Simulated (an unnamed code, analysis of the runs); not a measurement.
# A single-molecule junction: 2,6-anthracene with thiolate ends, between Au (111) faces with adatoms

Where do the molecule's levels lie against the Fermi level, and what passes?

Calculated with the unnamed code; DFT PBE, plane waves, PAW; relaxation of a junction, electrodes held but for their tips, in the first sound run; inputs show where later runs differ.

Most raw output is cut from this account.

## Step 1: Set-up

The cell holds 98 atoms: 74 Au, 2 S, 14 C and 8 H. Cell: a = 8.825 Å, b = 8.825 Å, c = 34.046 Å, α = 90.0°, β = 90.0°, γ = 60.0°. Electrodes: Au (111) 3x3 face with an adatom; the apex atoms were set 12.766 Å apart; the free molecule is Sc1ccc2cc3cc(S)ccc3cc2c1. Regions: lower lead, 37 atoms (37 Au); bridge, 24 atoms (2 S, 14 C and 8 H); upper lead, 37 atoms (37 Au). The structure is stacked along c, and the current runs across the ab planes.

## Step 2: Relaxing the junction

The bridge and the electrodes' tips relax, while 72 atoms stay at the lead's spacing, so that the ends still repeat as a lead.

File input.yaml:

```yaml
crystal:
  lattice:
    - [8.8246926292, 0.0, 0.0]
    - [4.4123463146, 7.6424079975, 0.0]
    - [0.0, 0.0, 34.0461443417]
  atoms:
    - { symbol: Au, position: [0.722222222, 0.722222222, 0.0] }
    - { symbol: Au, position: [0.722222222, 0.055555556, 0.0] }
    - { symbol: Au, position: [0.722222222, 0.388888889, 0.0] }
    - { symbol: Au, position: [0.055555556, 0.722222222, 0.0] }
    - { symbol: Au, position: [0.055555556, 0.055555556, 0.0] }
    - { symbol: Au, position: [0.055555556, 0.388888889, 0.0] }
    - { symbol: Au, position: [0.388888889, 0.722222222, 0.0] }
    - { symbol: Au, position: [0.388888889, 0.055555556, 0.0] }
    - { symbol: Au, position: [0.388888889, 0.388888889, 0.0] }
    - { symbol: Au, position: [0.833333333, 0.833333333, 0.070544761] }
    - { symbol: Au, position: [0.833333333, 0.166666667, 0.070544761] }
    - { symbol: Au, position: [0.833333333, 0.5, 0.070544761] }
    - { symbol: Au, position: [0.166666667, 0.833333333, 0.070544761] }
    - { symbol: Au, position: [0.166666667, 0.166666667, 0.070544761] }
    - { symbol: Au, position: [0.166666667, 0.5, 0.070544761] }
    - { symbol: Au, position: [0.5, 0.833333333, 0.070544761] }
    - { symbol: Au, position: [0.5, 0.166666667, 0.070544761] }
    - { symbol: Au, position: [0.5, 0.5, 0.070544761] }
    - { symbol: Au, position: [0.944444444, 0.944444444, 0.141089522] }
    - { symbol: Au, position: [0.944444444, 0.277777778, 0.141089522] }
    - { symbol: Au, position: [0.944444444, 0.611111111, 0.141089522] }
    - { symbol: Au, position: [0.277777778, 0.944444444, 0.141089522] }
    - { symbol: Au, position: [0.277777778, 0.277777778, 0.141089522] }
    - { symbol: Au, position: [0.277777778, 0.611111111, 0.141089522] }
    - { symbol: Au, position: [0.611111111, 0.944444444, 0.141089522] }
    - { symbol: Au, position: [0.611111111, 0.277777778, 0.141089522] }
    - { symbol: Au, position: [0.611111111, 0.611111111, 0.141089522] }
    - { symbol: Au, position: [0.055555556, 0.055555556, 0.211634283] }
    - { symbol: Au, position: [0.055555556, 0.388888889, 0.211634283] }
    - { symbol: Au, position: [0.055555556, 0.722222222, 0.211634283] }
[... 62 atom lines left out ...]
    - { symbol: Au, position: [0.944444444, 0.611111111, 0.929455239] }
    - { symbol: Au, position: [0.944444444, 0.944444444, 0.929455239] }
    - { symbol: Au, position: [0.944444444, 0.277777778, 0.929455239] }
    - { symbol: Au, position: [0.277777778, 0.611111111, 0.929455239] }
    - { symbol: Au, position: [0.277777778, 0.944444444, 0.929455239] }
    - { symbol: Au, position: [0.277777778, 0.277777778, 0.929455239] }
kpoints:
  mp_grid: { grid: [2, 2, 1] }
scf:
  occupations: { method: fermi_dirac, width: 0.1 }
hamiltonian:
  xc: pbe
relax:
  constraints:
    - { sites: [0, 1, 2, 3, 4, 5, 6, 7, 8, 9, 10, 11, 12, 13, 14, 15, 16, 17, 18, 19, 20, 21, 22, 23, 24, 25, 26, 27, 28, 29, 30, 31, 32, 33, 34, 35, 62, 63, 64, 65, 66, 67, 68, 69, 70, 71, 72, 73, 74, 75, 76, 77, 78, 79, 80, 81, 82, 83, 84, 85, 86, 87, 88, 89, 90, 91, 92, 93, 94, 95, 96, 97] }
  f_tol: 0.05
  max_steps: 35
```

Command:

```bash
$ dft run input.yaml --threads 16 --pin off --max-ram 61440MiB --backend cuda --events-out ev --progress --plain --runs-dir out
```

Elapsed: 46 s, on 1 × NVIDIA GB200 with 16 threads of Arm Neoverse V2, shared host; peak memory 1.9 GiB; 2.3 min of CPU time.

Relaxation path (22 of 24):

```tsv
step	energy less that of the first step (eV)	largest force component (eV/Å)
1	0.0000	1.6983
2	-0.2453	0.8554
3	-0.3554	0.3963
4	-0.4127	0.1135
5	-0.4490	0.1778
6	-0.4782	0.1612
8	-0.5085	0.1239
9	-0.5165	0.0878
10	-0.5192	0.0660
11	-0.5208	0.0577
12	-0.5218	0.0190
13	-0.5234	0.0359
14	-0.5250	0.1239
15	-0.5267	0.0942
16	-0.5322	0.0686
17	-0.5352	0.1145
19	-0.5437	0.0669
20	-0.5466	0.0762
21	-0.5484	0.0733
22	-0.5502	0.0441
23	-0.5502	0.0442
24	-0.5519	0.0447
```

The atoms that moved most (Å):

```tsv
atom	dx	dy	dz	length
H60	1.136	-1.653	0.028	2.006
H59	1.126	-1.620	0.047	1.973
C50	1.039	-1.194	0.032	1.583
H61	0.937	-1.195	0.082	1.520
C48	0.979	-1.072	0.046	1.453
C49	0.957	-0.886	0.018	1.304
S53	0.228	1.245	-0.282	1.297
C51	0.927	-0.795	0.030	1.222
```

Numbers from this step:

```
energy at zero smearing : -978484.4405 eV
```

The largest force component on a free atom ends at 0.045 eV/Å, under the limit of 0.05. The apex atoms end 12.94 Å apart, and their nearest bridge atoms lie at 2.30 Å (Au–S) and 2.31 Å (Au–S).

## Step 3: Transmission

This step: DFT PBE, plane waves, PAW; transmission of a junction between electrodes (unnamed code).

The cell is now read as a scatterer between two semi-infinite leads, named by two sites one period apart. The scattering states in its self-consistent potential are matched to the leads' states at each energy. A mesh across the current samples the surface zone of the faces.

input.yaml: that of step 2 with these lines changed.

```diff
@@ -44,3 +44,3 @@
 kpoints:
-  mp_grid: { grid: [2, 2, 1] }
+  mp_grid: { grid: [4, 4, 1] }
 scf:
@@ -49,6 +49,12 @@
   xc: pbe
-relax:
-  constraints:
-    - { sites: [0, 1, 2, 3, 4, 5, 6, 7, 8, 9, 10, 11, 12, 13, 14, 15, 16, 17, 18, 19, 20, 21, 22, 23, 24, 25, 26, 27, 28, 29, 30, 31, 32, 33, 34, 35, 62, 63, 64, 65, 66, 67, 68, 69, 70, 71, 72, 73, 74, 75, 76, 77, 78, 79, 80, 81, 82, 83, 84, 85, 86, 87, 88, 89, 90, 91, 92, 93, 94, 95, 96, 97] }
-  f_tol: 0.05
-  max_steps: 35
+output:
+  transmission:
+    leads: [[89, 0]]
+    e_range: [-1.54, 1.54]
+    de: 0.035
+    kmesh: [6, 6]
+  dos: { projected: true, e_range: [-5, 4] }
+  write_potential: true
+  write_density: true
+  volumetric_format: npy
+  elf: true
```

Atom lines that are left out differ too.

It took 7.8 min on 1 × NVIDIA GB200 with 16 threads; peak memory 38 GiB.

This step gave:

```
energy at zero smearing                                      : -978486.6871 eV
transmission at the energy nearest the Fermi level, one spin : 0.3031
step of the lead's Hamiltonian                               : 24.3 meV
conductance of the junction                                  : 0.3739 G₀
conductance of the bulk lead, a 3×3 cell, mean over the mesh : 7.245 G₀
channels of the bulk lead, one spin, mean over the mesh      : 7.25
```

Table of transmission, one spin by energy, zero at the Fermi level:

```tsv
energy (eV)	transmission, one spin
-1.54	0.0183
-1.47	0.0273
-1.36	0.0380
-1.29	0.0402
-1.19	0.0818
-1.16	0.948
-1.12	0.340
-1.05	0.249
-0.94	0.551
-0.88	0.977
-0.81	0.656
-0.70	0.236
-0.63	0.150
-0.53	0.104
-0.46	0.0967
-0.39	0.102
-0.28	0.152
-0.21	0.268
-0.14	0.617
-0.10	0.917
-0.04	0.548
0.00	0.303
0.04	0.186
0.14	0.0600
0.21	0.0324
0.28	0.0198
0.39	0.0112
0.46	0.00843
0.53	0.00717
0.63	0.00493
0.70	0.00440
0.81	0.00361
0.88	0.00325
0.94	0.00307
1.05	0.00297
1.12	0.00301
1.19	0.00309
1.29	0.00381
1.36	0.00473
1.47	0.00500
1.54	0.00723
```

Open channels of the lead, one spin against energy, zero at the Fermi level:

energy (eV), open channels of the lead, one spin and a bar from the least value:
```
   -1.505       4.69 
   -1.400       5.19 #####
   -1.295       5.19 #####
   -1.190       5.53 ########
   -1.085       5.86 ###########
   -1.015       6.03 ############
   -0.910       6.03 ############
   -0.805       6.03 ############
   -0.700       6.08 #############
   -0.595       6.08 #############
   -0.490       6.42 ################
   -0.385       6.75 ###################
   -0.315       7.08 ######################
   -0.210       7.25 ########################
   -0.105       7.25 ########################
    0.000       7.25 ########################
    0.105       7.25 ########################
    0.210       7.25 ########################
    0.315       7.25 ########################
    0.385       7.25 ########################
    0.490       7.25 ########################
    0.595       7.75 ############################
    0.700       7.92 ##############################
    0.805       7.92 ##############################
    0.910       7.92 ##############################
    1.015       7.92 ##############################
    1.085       7.92 ##############################
    1.190       7.83 #############################
    1.295       7.83 #############################
    1.400       7.50 ##########################
    1.505       7.83 #############################
```

Transmission over wavevector across the current, first component and second component. At 0.0000 eV from the Fermi level, one spin.

Values, 6 rows by 6 columns:
```
0.359 0.273 0.203 0.333 0.380 0.388
0.314 0.205 0.345 0.263 0.153 0.401
0.198 0.350 0.259 0.502 0.259 0.350
0.314 0.401 0.153 0.263 0.345 0.205
0.359 0.388 0.380 0.333 0.203 0.273
0.335 0.333 0.287 0.187 0.287 0.333
```
Columns: wavevector across the current, first component (fraction of b1) from -0.5 to 0.333; rows upwards: second component (fraction of b2) from -0.5 to 0.333.

The planar mean of the electrostatic potential energy, less the Fermi level oscillates, so the rows of the table below give means over windows of 1 Å about each position, cut where the curve ends. Its first 14 maxima inside the range that stand out by 2 % of the span (Å: eV): 1.3: 0.808, 3.7: 0.787, 6.1: 0.817, 10.2: 3.68, 12.9: 2.92, 13.9: 2.93, 15.2: 3.05, 16.6: 2.90, 17.6: 3.07, 18.9: 3.06, 21.6: 3.47, 25.5: 0.779, 28.1: 0.890, 30.5: 0.858. Its minima: 2.4: -16.2, 4.7: -15.9, 7.1: -15.8, 12.3: 2.09, 13.3: 1.20, 14.8: 1.94, 15.7: 1.16, 17.0: 1.82, 18.2: 1.36, 19.4: 2.04, 24.4: -16, 26.8: -16.2, 29.2: -16.2, 31.8: -15.9.

Planar mean of the electrostatic potential energy, less the Fermi level against z; means over each step:

```tsv
z (Å)	planar mean of the electrostatic potential energy, less the Fermi level (eV)
0	-13.8
1	-2.60
2	-10.8
3	-7.95
4	-4.90
5	-13.1
6	-1.58
7	-12.8
8	-4.16
9	2.75
10	3.29
11	3.18
12	2.70
13	2.21
14	2.40
15	2.42
16	1.95
17	2.34
18	2.14
19	2.48
20	2.93
21	3.25
22	2.93
23	2.22
24	-9.88
25	-8.33
26	-4.27
27	-13.3
28	-1.95
29	-12.6
30	-5.43
31	-7.21
32	-11.4
33	-2.43
```

By hand: the program gives 4.2961 × 10^13 S/m² over the cell's cross-section of 67.44 Å² = 6.744 × 10^-19 m², so one cell conducts 2.897 × 10^-5 S. Divided by G0 = 2e²/h = 7.748 × 10^-5 S this is 0.374 G0, a resistance of 34.5 kΩ.

The conductance is 0.374 G₀; the transmission at the nearest energy alone would give 0.303 G₀, so T(E) varies within the thermal window. The value hangs on where a semilocal functional puts the molecule's levels, which is known only roughly. The lead's Hamiltonian steps by 24.3 meV, which the program lets pass, though it counts in the error estimate. The largest term of the program's error estimate is 67 %, from the steps of its leads' Hamiltonians or their offsets.

## Step 4: Conductance and thermopower from T(E)

This step: Landauer integrals over the computed T(E), interpolated linearly between its energies (analysis of the runs above).

Conductance and thermopower are moments of T(E) over the thermal window; sliding the window along E stands for a gate that leaves T(E) rigid.

Numbers from this step:

| Quantity | Value |
| --- | --- |
| conductance at 300 K, interpolated from T(E) | 0.3783 G₀ |
| thermopower at 300 K | 83.56 μV/K |
| Lorenz number over L0 | 0.8474 |

T(E) held rigid; rough near sharp steps of T(E). Table of conductance at 300 K by shift of the leads' level:

```tsv
shift of the leads' level (eV)	conductance at 300 K (G₀)
-1.200	0.238
-1.100	0.364
-1.050	0.309
-0.950	0.560
-0.850	0.801
-0.800	0.628
-0.700	0.268
-0.600	0.140
-0.550	0.115
-0.450	0.1
-0.350	0.119
-0.300	0.151
-0.200	0.349
-0.100	0.731
-0.050	0.631
0.050	0.199
0.100	0.109
0.200	0.0397
0.300	0.0188
0.350	0.0140
0.450	0.00892
0.550	0.00654
0.600	0.00554
0.700	0.00441
0.800	0.0037
0.850	0.00340
0.950	0.00308
1.050	0.00298
1.100	0.00300
1.200	0.00321
```

T(E) held rigid; rough near sharp steps of T(E). The thermopower at 300 K by shift of the leads' level:

```tsv
shift of the leads' level (eV)	thermopower at 300 K (μV/K)
-1.200	-119
-1.100	30.5
-0.950	-49.5
-0.850	12.9
-0.750	63.0
-0.650	50.6
-0.500	10.8
-0.400	-13.4
-0.300	-48.0
-0.150	-51.6
-0.050	43.8
0.050	96.5
0.150	80.4
0.300	49.0
0.400	34.5
0.500	22.7
0.650	17.1
0.750	13.1
0.850	10.6
0.950	4.64
1.100	-2.08
1.200	-10.5
```

The two levels move by half the bias each and T(E) is held rigid. The current from the zero-bias T(E) by bias:

```tsv
bias (V)	current from the zero-bias T(E) (μA)
0.000	0
0.100	3.04
0.200	6.35
0.300	9.23
0.400	11.2
0.500	12.4
0.600	13.2
0.700	13.7
0.800	14.2
0.900	14.6
1.000	15.1
1.100	15.5
1.200	16.0
1.300	16.7
1.400	17.5
1.500	18.9
1.600	20.9
1.700	23.7
1.800	26.8
1.900	29.4
2.000	31.2
```

By hand, Mott's formula: S = −(π²k²T/3e) d ln T/dE, and π²k²T/3e = 7.33 μV/K × eV at 300 K. The computed T is 0.903 at -0.070 eV and 0.125 at +0.070 eV, so d ln T/dE ≈ -14.1 per eV and S ≈ 103 μV/K, against 83.6 from the integrals.

The thermopower is 83.6 μV/K. The Lorenz ratio is 0.85, where the Wiedemann-Franz law gives 1. These values rest on a semilocal level alignment and on the mesh across the current. Moving the level by up to 0.1 eV either way gives -8.2 to 96 μV/K.

## Step 5: The free molecule

This step: DFT PBE, plane waves, PAW; relaxed free molecule in a box (unnamed code).

System of this step: free molecule Sc1ccc2cc3cc(S)ccc3cc2c1. The cell holds 26 atoms: 2 S, 14 C and 10 H. Cell: a = 20.800 Å, b = 10.880 Å, c = 14.600 Å, α = 90.0°, β = 90.0°, γ = 90.0°. Vacuum lies along a, b and c.

The free, neutral molecule, closed with hydrogen where the bridge has an open valence and else unchanged, gives a gap to hold against the spacing of the resonances in T(E).

File input.yaml:

```yaml
crystal:
  lattice:
    - [20.8, 0.0, 0.0]
    - [0.0, 10.88, 0.0]
    - [0.0, 0.0, 14.6]
  atoms:
    - { symbol: S, position: [0.7565012422, 0.4379844463, 0.4711636971] }
    - { symbol: C, position: [0.6760902068, 0.4671645265, 0.506646324] }
    - { symbol: C, position: [0.663047028, 0.5087022404, 0.5950763676] }
    - { symbol: C, position: [0.5996774405, 0.5306868781, 0.6222915505] }
    - { symbol: C, position: [0.5483631605, 0.5111152787, 0.5615817864] }
    - { symbol: C, position: [0.484427695, 0.532847657, 0.5879783105] }
    - { symbol: C, position: [0.4330630454, 0.5130962502, 0.5272549354] }
    - { symbol: C, position: [0.3690736904, 0.5348833773, 0.5536516041] }
[... 14 atom lines left out ...]
    - { symbol: H, position: [0.4036536108, 0.4170054282, 0.3082191781] }
    - { symbol: H, position: [0.5199255712, 0.415583369, 0.3425650205] }
    - { symbol: H, position: [0.6356111125, 0.4136029412, 0.3770078264] }
    - { symbol: H, position: [0.2163461538, 0.5865258421, 0.4481463793] }
kpoints:
  mp_grid: { grid: [1, 1, 1] }
scf:
  occupations: { method: fixed }
hamiltonian:
  xc: pbe
relax:
  f_tol: 0.03
  max_steps: 40
output:
  eigenvalues: true
  write_potential: true
  write_density: true
  volumetric_format: npy
```

The job ended after 7.1 s (1 × NVIDIA GB200 with 16 threads; peak memory 1.6 GiB).

Step by step:

```tsv
step	energy less that of the first step (eV)	largest force component (eV/Å)
1	0.0000	1.6164
2	-0.1527	0.8059
3	-0.1900	0.2438
4	-0.1966	0.1535
5	-0.2018	0.0309
6	-0.2042	0.0267
7	-0.1949	0.5159
8	-0.2052	0.0146
9	-0.2060	0.0967
10	-0.2064	0.0347
11	-0.2067	0.0043
12	-0.2068	0.0995
13	-0.2070	0.0239
```

Relaxation step 7 was tried and not accepted.

The atoms that moved most (Å):

```tsv
atom	dx	dy	dz	length
H26	-0.142	-0.696	0.045	0.711
H17	0.041	-0.562	0.379	0.679
S16	0.019	0.076	0.043	0.090
S1	-0.011	0.021	-0.076	0.079
H22	-0.021	0.075	-0.001	0.078
H21	0.001	0.070	0.012	0.071
H18	0.031	0.049	-0.040	0.071
H25	0.008	0.046	-0.051	0.069
```

Final coordinates:

```xyz
26
Lattice="20.8000 0.0000 0.0000 0.0000 10.8800 0.0000 0.0000 0.0000 14.6000" Properties=species:S:1:pos:R:3
S    15.7240    4.7867    6.8034
C    14.0722    5.1141    7.3459
C    13.8005    5.5830    8.6682
C    12.5125    5.8227    9.0695
C    11.4076    5.6119    8.1913
C    10.0847    5.8508    8.5811
C     9.0087    5.6412    7.7053
C     7.6599    5.8835    8.0903
C     6.6192    5.6689    7.2114
C     6.8908    5.1973    5.8900
C     8.1787    4.9567    5.4890
C     9.2834    5.1647    6.3681
C    10.6063    4.9257    5.9783
C    11.6823    5.1365    6.8537
C    13.0317    4.9007    6.4665
S     4.9666    5.9848    7.7580
H    16.3427    5.2196    7.9245
H    14.6269    5.7496    9.3600
H    12.3171    6.1817   10.0815
H     9.8857    6.2112    9.5930
H     7.4636    6.2454    9.1014
H     6.0643    5.0288    5.1988
H     8.3740    4.5968    4.4773
H    10.8054    4.5666    4.9661
H    13.2286    4.5460    5.4530
H     4.3580    5.6858    6.5880
```

Numbers from this step:

| Property | Result |
| --- | --- |
| HOMO LUMO gap | 2.058 eV |

The free molecule's gap is 2.06 eV. In the junction the levels shift and broaden, so this is a guide to their spacing and no more.

## Step 6: Summary of results

* HOMO-LUMO gap of the free, neutral molecule: 2.06 eV
* conductance, PBE: 0.374 G₀ (one error term of 67 %, so a rough value at best)
* thermopower, PBE: 83.6 μV/K (rough, as the conductance is)

In words: The junction conducts 0.374 G₀ at 300 K, a large value for a molecule. The thermopower is positive: weighted over the thermal window, the transmission is larger below the Fermi level than above it, as where filled levels of the molecule and its contacts carry the current. In the first junction the transmission at the Fermi level is large, so states of the bridge and its contacts reach the Fermi level; how far they do hangs on a level alignment that a semilocal functional gives only roughly. The mesh of 6 × 6 points across the current is coarse: where the lead's channel count steps, T(E) can show bumps that belong to the mesh. Transport is coherent and elastic here: the atoms are frozen, so scattering by vibrations plays no part. The free region is short: held atoms still bear up to 0.7 eV/Å after a relaxation. Spin-orbit coupling is left out, which matters for the bands of heavy atoms. One term of the program's error estimate for a conductance, of a junction or of the perfect wire, reaches 67 % in this session.

[Logs are printed without paths, hosts, clocks, repeated set-up lines and the standing remarks that a program may print on its own settings, such as how far it seeks lower states.]

[Hosts, paths, dates, database ids (printed as entryN), source tags and the programs' standing remarks are cut or masked in the printed files.]
